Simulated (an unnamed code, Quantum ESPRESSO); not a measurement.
# STM maps of hBN, 4×4 cell, one N replaced by O, part 5 of 6

Wanted: constant-height and constant-current maps of hBN, 4×4 cell, one N replaced by O.

Quantum ESPRESSO 7.5; plane-wave DFT, LDA, GBRV ultrasoft pseudopotentials; geometry and cross-check by the unnamed code with PAW datasets.

So far. Step 2 (Relaxation with the unnamed code): The relaxation lowers the energy by 6 meV an atom. Step 4 (Potential by pp.x): The vacuum is flat to 0.1 meV/Å, so its level is well defined. Inside the slab the curve depends on the local part of the pseudopotentials; only the vacuum level has a meaning of its own.

**10. Ground state, with ecutwfc = 26, ecutrho = 130 and conv_thr = 0.0001**

A sensitivity test on the input.

Level of this step: plane-wave DFT, LDA, GBRV ultrasoft pseudopotentials (Quantum ESPRESSO 7.5).

Input file scf.w0.in:

```
&control
  prefix = 'scf.w0'
  outdir = './out'
  pseudo_dir = './pseudo'
  calculation = 'scf'
  tprnfor = .true.
/
&system
  ibrav = 0
  nat = 32
  ntyp = 3
  ecutwfc = 26
  ecutrho = 130
  occupations = 'smearing'
  smearing = 'gaussian'
  degauss = 0.01
  nspin = 2
  starting_magnetization(1) = 0.17
/
&electrons
  conv_thr = 0.0001
  mixing_beta = 0.4
  electron_maxstep = 120
  mixing_mode = 'local-TF'
/
ATOMIC_SPECIES
  O   15.9990  o_lda_v1.2.uspp.F.UPF
  N   14.0070  n_lda_v1.2.uspp.F.UPF
  B   10.8100  b_lda_v1.4.uspp.F.UPF
CELL_PARAMETERS angstrom
  10.04799999998496 0.00000000000000 0.00000000000000
  -5.02399999999248 8.70182325721302 0.00000000000000
  0.00000000000000 0.00000000000000 15.00000000000000
ATOMIC_POSITIONS crystal
  O   0.166666666667 0.083333333333 0.500000000000
  N   0.166970280130 0.332789276757 0.500000000000
  N   0.166756115350 0.583378057675 0.500000000000
  N   0.166970280130 0.834181003373 0.500000000000
  N   0.415818996627 0.083029719870 0.500000000000
  N   0.415818996627 0.332789276757 0.500000000000
  N   0.416745081916 0.583490163831 0.500000000000
  N   0.416745081916 0.833254918084 0.500000000000
  N   0.666621942325 0.083243884650 0.500000000000
  N   0.666546282835 0.333273141417 0.500000000000
  N   0.666621942325 0.583378057675 0.500000000000
  N   0.666509836169 0.833254918084 0.500000000000
  N   0.917210723243 0.083029719870 0.500000000000
  N   0.916726858583 0.333273141417 0.500000000000
  N   0.916726858583 0.583453717165 0.500000000000
  N   0.917210723243 0.834181003373 0.500000000000
  B   0.080602535435 0.169397464565 0.500000000000
  B   0.083212860798 0.417008223438 0.500000000000
  B   0.083212860798 0.666204637360 0.500000000000
  B   0.080602535435 0.911205070870 0.500000000000
  B   0.338794929130 0.169397464565 0.500000000000
  B   0.334019623459 0.418039246919 0.500000000000
  B   0.333820958045 0.666910479023 0.500000000000
  B   0.334019623459 0.915980376541 0.500000000000
  B   0.583795362640 0.166787139202 0.500000000000
  B   0.583795362640 0.417008223438 0.500000000000
  B   0.583089520977 0.666910479023 0.500000000000
  B   0.583089520977 0.916179041955 0.500000000000
  B   0.832991776562 0.166787139202 0.500000000000
  B   0.833333333333 0.416666666667 0.500000000000
  B   0.832991776562 0.666204637360 0.500000000000
  B   0.831960753081 0.915980376541 0.500000000000
K_POINTS automatic
  3 3 1 0 0 0
```

Run with:

```sh
OMP_NUM_THREADS=1 mpirun -n 8 pw.x -nk 1 -in scf.w0.in > scf.w0.out
```

The program printed:

```text
[banner, memory and clock lines left out]
Program PWSCF v.7.5 starts
[citation notice left out]

[...]
Message from routine setup:
[...]
bravais-lattice index     =            0
     lattice parameter (alat)  =      18.9880  a.u.
     unit-cell volume          =    8850.7025 (a.u.)^3
     number of atoms/cell      =           32
     number of atomic types    =            3
     number of electrons       =       129.00
     number of Kohn-Sham states=           78
     kinetic-energy cutoff     =      26.0000  Ry
     charge density cutoff     =     130.0000  Ry
     scf convergence threshold =      1.0E-04
     mixing beta               =       0.4000
     number of iterations used =            8  local-TF  mixing
     Exchange-correlation=  SLA  PZ   NOGX NOGC
                           (   1   1   0   0   0   0   0)

[...]
PseudoPot. # 1 for O  read from file:
     ./pseudo/o_lda_v1.2.uspp.F.UPF
     Pseudo is Ultrasoft + core correction, Zval =  6.0
     Generated by new atomic code, or converted to UPF format
     Using radial grid of  737 points,  5 beta functions with:
                l(1) =   0
                l(2) =   0
                l(3) =   1
                l(4) =   1
                l(5) =   2
     Q(r) pseudized with  8 coefficients,  rinner =    0.900   0.900   0.900
                                                       0.900   0.900

     PseudoPot. # 2 for N  read from file:
     ./pseudo/n_lda_v1.2.uspp.F.UPF
     Pseudo is Ultrasoft + core correction, Zval =  5.0
     Generated by new atomic code, or converted to UPF format
     Using radial grid of  729 points,  4 beta functions with:
                l(1) =   0
                l(2) =   0
                l(3) =   1
                l(4) =   1
     Q(r) pseudized with  8 coefficients,  rinner =    0.900   0.900   0.900

     PseudoPot. # 3 for B  read from file:
     ./pseudo/b_lda_v1.4.uspp.F.UPF
     Pseudo is Ultrasoft + core correction, Zval =  3.0
     Generated by new atomic code, or converted to UPF format
     Using radial grid of  781 points,  4 beta functions with:
                l(1) =   0
                l(2) =   0
                l(3) =   1
                l(4) =   1
     Q(r) pseudized with  8 coefficients,  rinner =    1.100   1.100   1.100

     atomic species   valence    mass     pseudopotential
     O                 6.00    15.99900     O ( 1.00)
     N                 5.00    14.00700     N ( 1.00)
     B                 3.00    10.81000     B ( 1.00)

     Starting magnetic structure
     atomic species   magnetization
     O               0.170
     N               0.000
     B               0.000

     12 Sym. Ops. (no inversion) found ( 8 have fractional translation)

[...]
number of k points=     3  Gaussian smearing, width (Ry)=  0.0100
[...]
Dense  grid:   221719 G-vectors     FFT dimensions: (  72,  72, 108)

     Smooth grid:   158523 G-vectors     FFT dimensions: (  64,  64,  96)

     Check: negative core charge=   -0.000006
     Generating pointlists ...
     new r_m :   0.0615 (alat units)  1.1676 (a.u.) for type    1
     new r_m :   0.0584 (alat units)  1.1089 (a.u.) for type    2
     new r_m :   0.0584 (alat units)  1.1089 (a.u.) for type    3

     Initial potential from superposition of free atoms

     starting charge     128.9961, renormalised to     129.0000

     negative rho (up, down):  3.578E-04 3.295E-04
     Starting wfcs are  128 randomized atomic wfcs

     Self-consistent Calculation

     iteration #  1     ecut=    26.00 Ry     beta= 0.40
     Davidson diagonalization with overlap
     ethr =  1.00E-02,  avg # of iterations =  2.3

     negative rho (up, down):  1.959E-06 1.869E-06

     total energy              =    -439.71337067 Ry
     estimated scf accuracy    <       6.22334512 Ry

     total magnetization       =     0.13 Bohr mag/cell
     absolute magnetization    =     0.30 Bohr mag/cell

     iteration #  2     ecut=    26.00 Ry     beta= 0.40
[...]
negative rho (up, down):  1.840E-07 1.645E-07

[...]
total energy              =    -439.01800008 Ry
     estimated scf accuracy    <       2.31958694 Ry

     total magnetization       =     0.15 Bohr mag/cell
     absolute magnetization    =     0.26 Bohr mag/cell

     iteration #  3     ecut=    26.00 Ry     beta= 0.40
[...]
total energy              =    -439.10049443 Ry
     estimated scf accuracy    <       0.45518966 Ry

     total magnetization       =     0.13 Bohr mag/cell
     absolute magnetization    =     0.17 Bohr mag/cell

     iteration #  4     ecut=    26.00 Ry     beta= 0.40
[...]
total energy              =    -439.10738106 Ry
     estimated scf accuracy    <       0.11506367 Ry

     total magnetization       =     0.10 Bohr mag/cell
     absolute magnetization    =     0.11 Bohr mag/cell

     iteration #  5     ecut=    26.00 Ry     beta= 0.40
[...]
total energy              =    -439.08653569 Ry
     estimated scf accuracy    <       0.07976746 Ry

     total magnetization       =     0.09 Bohr mag/cell
     absolute magnetization    =     0.11 Bohr mag/cell

     iteration #  6     ecut=    26.00 Ry     beta= 0.40
[...]
negative rho (up, down):  4.492E-04 4.916E-04

[...]
total energy              =    -439.07578893 Ry
     estimated scf accuracy    <       0.03834482 Ry

     total magnetization       =     0.09 Bohr mag/cell
     absolute magnetization    =     0.10 Bohr mag/cell

[...]
iteration #  9     ecut=    26.00 Ry     beta= 0.40
[...]
negative rho (up, down):  2.765E-02 2.795E-02

[...]
total energy              =    -439.07385620 Ry
     estimated scf accuracy    <       0.00356669 Ry

     total magnetization       =     0.10 Bohr mag/cell
     absolute magnetization    =     0.11 Bohr mag/cell

     iteration # 10     ecut=    26.00 Ry     beta= 0.40
[...]
c_bands:  1 eigenvalues not converged
[...]
negative rho (up, down):  5.842E-03 6.008E-03

[...]
total energy              =    -439.07350174 Ry
     estimated scf accuracy    <       0.00066806 Ry

     total magnetization       =     0.10 Bohr mag/cell
     absolute magnetization    =     0.12 Bohr mag/cell

     iteration # 11     ecut=    26.00 Ry     beta= 0.40
[...]
c_bands:  1 eigenvalues not converged
[...]
negative rho (up, down):  4.633E-03 4.725E-03

[...]
total energy              =    -439.07373866 Ry
     estimated scf accuracy    <       0.00024674 Ry

     total magnetization       =     0.10 Bohr mag/cell
     absolute magnetization    =     0.12 Bohr mag/cell

     iteration # 12     ecut=    26.00 Ry     beta= 0.40
[...]
negative rho (up, down):  3.420E-03 3.468E-03

     Magnetic moment per site  (integrated on atomic sphere of radius R)
     atom   1 (R=0.061)  charge=  4.1403  magn=  0.0020
     atom   2 (R=0.058)  charge=  2.7666  magn= -0.0005
     atom   3 (R=0.058)  charge=  2.7641  magn= -0.0002
     atom   4 (R=0.058)  charge=  2.7666  magn= -0.0005
     atom   5 (R=0.058)  charge=  2.7666  magn= -0.0005
     atom   6 (R=0.058)  charge=  2.7666  magn= -0.0005
     atom   7 (R=0.058)  charge=  2.7678  magn= -0.0006
     atom   8 (R=0.058)  charge=  2.7678  magn= -0.0006
     atom   9 (R=0.058)  charge=  2.7641  magn= -0.0002
     atom  10 (R=0.058)  charge=  2.7650  magn= -0.0000
     atom  11 (R=0.058)  charge=  2.7641  magn= -0.0002
     atom  12 (R=0.058)  charge=  2.7678  magn= -0.0006
     atom  13 (R=0.058)  charge=  2.7666  magn= -0.0005
     atom  14 (R=0.058)  charge=  2.7650  magn= -0.0000
     atom  15 (R=0.058)  charge=  2.7650  magn= -0.0000
     atom  16 (R=0.058)  charge=  2.7666  magn= -0.0005
     atom  17 (R=0.058)  charge=  0.8250  magn=  0.0033
     atom  18 (R=0.058)  charge=  0.8366  magn=  0.0008
     atom  19 (R=0.058)  charge=  0.8366  magn=  0.0008
     atom  20 (R=0.058)  charge=  0.8250  magn=  0.0033
     atom  21 (R=0.058)  charge=  0.8250  magn=  0.0033
     atom  22 (R=0.058)  charge=  0.8463  magn=  0.0027
     atom  23 (R=0.058)  charge=  0.8425  magn=  0.0015
     atom  24 (R=0.058)  charge=  0.8463  magn=  0.0027
     atom  25 (R=0.058)  charge=  0.8366  magn=  0.0008
     atom  26 (R=0.058)  charge=  0.8366  magn=  0.0008
     atom  27 (R=0.058)  charge=  0.8425  magn=  0.0015
     atom  28 (R=0.058)  charge=  0.8425  magn=  0.0015
     atom  29 (R=0.058)  charge=  0.8366  magn=  0.0008
     atom  30 (R=0.058)  charge=  0.8390  magn=  0.0006
     atom  31 (R=0.058)  charge=  0.8366  magn=  0.0008
     atom  32 (R=0.058)  charge=  0.8463  magn=  0.0027

[...]
End of self-consistent calculation

 ------ SPIN UP ------------

          k = 0.0000 0.0000 0.0000 ( 19895 PWs)   bands (ev):

   -25.2661 -21.1025 -20.2949 -20.2949 -20.0914 -20.0914 -20.0158 -19.4279
   -18.5071 -18.4166 -18.4166 -18.3303 -18.3303 -18.1637 -18.1637 -18.1324
   -13.3872 -13.3872 -12.7146 -11.9530 -11.9530 -11.5230 -11.4813 -11.4630
   -11.4630 -10.3134 -10.3134  -9.7917  -9.7917  -9.7716  -9.6789  -9.6213
    -9.2134  -9.2134  -9.1081  -8.9401  -8.9401  -8.8713  -8.5676  -8.1601
    -8.1601  -8.0981  -7.6497  -7.6497  -7.4533  -7.4533  -7.4006  -7.1221
    -7.1221  -6.9548  -6.8436  -6.8436  -6.7473  -6.1999  -5.3492  -5.3492
    -5.0446  -5.0330  -5.0330  -4.9163  -4.9163  -4.7013  -4.7013  -4.6905
     0.5930   0.7685   0.7685   0.8155   1.3880   1.7003   1.7004   1.7476
     1.9002   1.9002   1.9391   2.0194   2.4236   2.7788

          k = 0.0000 0.3849 0.0000 ( 19803 PWs)   bands (ev):

   -25.2660 -21.0151 -20.6407 -20.4506 -20.1490 -19.7150 -19.4944 -19.3309
   -19.0908 -18.7283 -18.5955 -18.3714 -18.2909 -18.1584 -17.8950 -17.8502
   -13.2947 -13.2430 -12.4059 -12.0877 -12.0319 -11.9629 -11.8858 -11.0663
   -11.0094 -10.7999 -10.5086 -10.3150 -10.0172  -9.9570  -9.7324  -9.5181
    -9.3750  -8.8651  -8.8086  -8.6203  -8.4412  -8.4273  -8.2974  -8.2487
    -8.1027  -7.9891  -7.8961  -7.6866  -7.5874  -7.4473  -7.3499  -7.3430
    -6.8975  -6.8415  -6.8413  -6.5547  -6.3214  -6.2412  -5.9993  -5.8619
    -5.5676  -5.4993  -5.2445  -4.9597  -4.7930  -4.7328  -4.2781  -4.1534
     0.7310   0.8681   0.9031   1.0341   1.0642   1.3874   1.5312   1.5752
     1.7125   2.1269   2.2380   2.3896   2.4289   2.5383

[...]
the Fermi energy is     0.6747 ev

!    total energy              =    -439.07376640 Ry
     estimated scf accuracy    <       0.00001070 Ry
     smearing contrib. (-TS)   =      -0.00801780 Ry
     internal energy E=F+TS    =    -439.06574860 Ry

     The total energy is F=E-TS. E is the sum of the following terms:
     one-electron contribution =   -2523.18211916 Ry
     hartree contribution      =    1287.71744569 Ry
     xc contribution           =    -135.64239744 Ry
     ewald contribution        =     932.04132231 Ry

     total magnetization       =     0.11 Bohr mag/cell
     absolute magnetization    =     0.12 Bohr mag/cell

     convergence has been achieved in  12 iterations

     negative rho (up, down):  3.420E-03 3.468E-03

     Forces acting on atoms (cartesian axes, Ry/au):

     atom    1 type  1   force =     0.00000000    0.00000000    0.00000000
     atom    2 type  2   force =    -0.00008348    0.00091869    0.00000000
     atom    3 type  2   force =     0.00055633    0.00032119   -0.00000000
     atom    4 type  2   force =     0.00075387   -0.00053163   -0.00000000
     atom    5 type  2   force =     0.00083734   -0.00038705    0.00000000
     atom    6 type  2   force =     0.00008348    0.00091869    0.00000000
     atom    7 type  2   force =     0.00000000   -0.00037429    0.00000000
     atom    8 type  2   force =    -0.00032415    0.00018715    0.00000000
     atom    9 type  2   force =    -0.00000000   -0.00064239    0.00000000
     atom   10 type  2   force =    -0.00015949   -0.00009208    0.00000000
     atom   11 type  2   force =    -0.00055633    0.00032119    0.00000000
     atom   12 type  2   force =     0.00032415    0.00018715    0.00000000
     atom   13 type  2   force =    -0.00083734   -0.00038705    0.00000000
     atom   14 type  2   force =     0.00015949   -0.00009208   -0.00000000
     atom   15 type  2   force =    -0.00000000    0.00018416   -0.00000000
     atom   16 type  2   force =    -0.00075387   -0.00053163    0.00000000
     atom   17 type  3   force =     0.00630476   -0.00364006    0.00000000
     atom   18 type  3   force =     0.00001704   -0.00015236   -0.00000000
     atom   19 type  3   force =    -0.00012343    0.00009094    0.00000000
     atom   20 type  3   force =     0.00000000    0.00728011    0.00000000
     atom   21 type  3   force =    -0.00630476   -0.00364006    0.00000000
     atom   22 type  3   force =    -0.00000000   -0.00050088   -0.00000000
     atom   23 type  3   force =    -0.00047387   -0.00027359    0.00000000
     atom   24 type  3   force =    -0.00043377    0.00025044    0.00000000
     atom   25 type  3   force =    -0.00014047    0.00006143    0.00000000
     atom   26 type  3   force =    -0.00001704   -0.00015236   -0.00000000
     atom   27 type  3   force =     0.00047387   -0.00027359   -0.00000000
     atom   28 type  3   force =     0.00000000    0.00054718    0.00000000
     atom   29 type  3   force =     0.00014047    0.00006143   -0.00000000
     atom   30 type  3   force =     0.00000000    0.00000000    0.00000000
     atom   31 type  3   force =     0.00012343    0.00009094    0.00000000
     atom   32 type  3   force =     0.00043377    0.00025044   -0.00000000

     Total force =     0.012948     Total SCF correction =     0.002004
     SCF correction compared to forces is large: reduce conv_thr to get better values

[...]
```

The changed values were drawn from a wide range, not chosen for quality; the comparison shows what they did here together.

Beside the run it was changed from:

```tsv
quantity	this run	unchanged run	difference
free energy (eV)	-5973.903	-5980.331	6.4
SCF iterations	12	16
```

The free energy moves by +2e+02 meV an atom.

[end of part 5 of 6]

[Logs are printed without paths, hosts, clocks, repeated set-up lines and the standing remarks that a program may print on its own settings, such as how far it seeks lower states.]

[Hosts, paths, dates, database ids (printed as entryN), source tags and the programs' standing remarks are cut or masked in the printed files.]

[Maps of the electrostatic potential energy from the unnamed code leave out the sawtooth potential of an applied field or a dipole correction, so their vacuum need not be flat; planar profiles and work functions include it.]
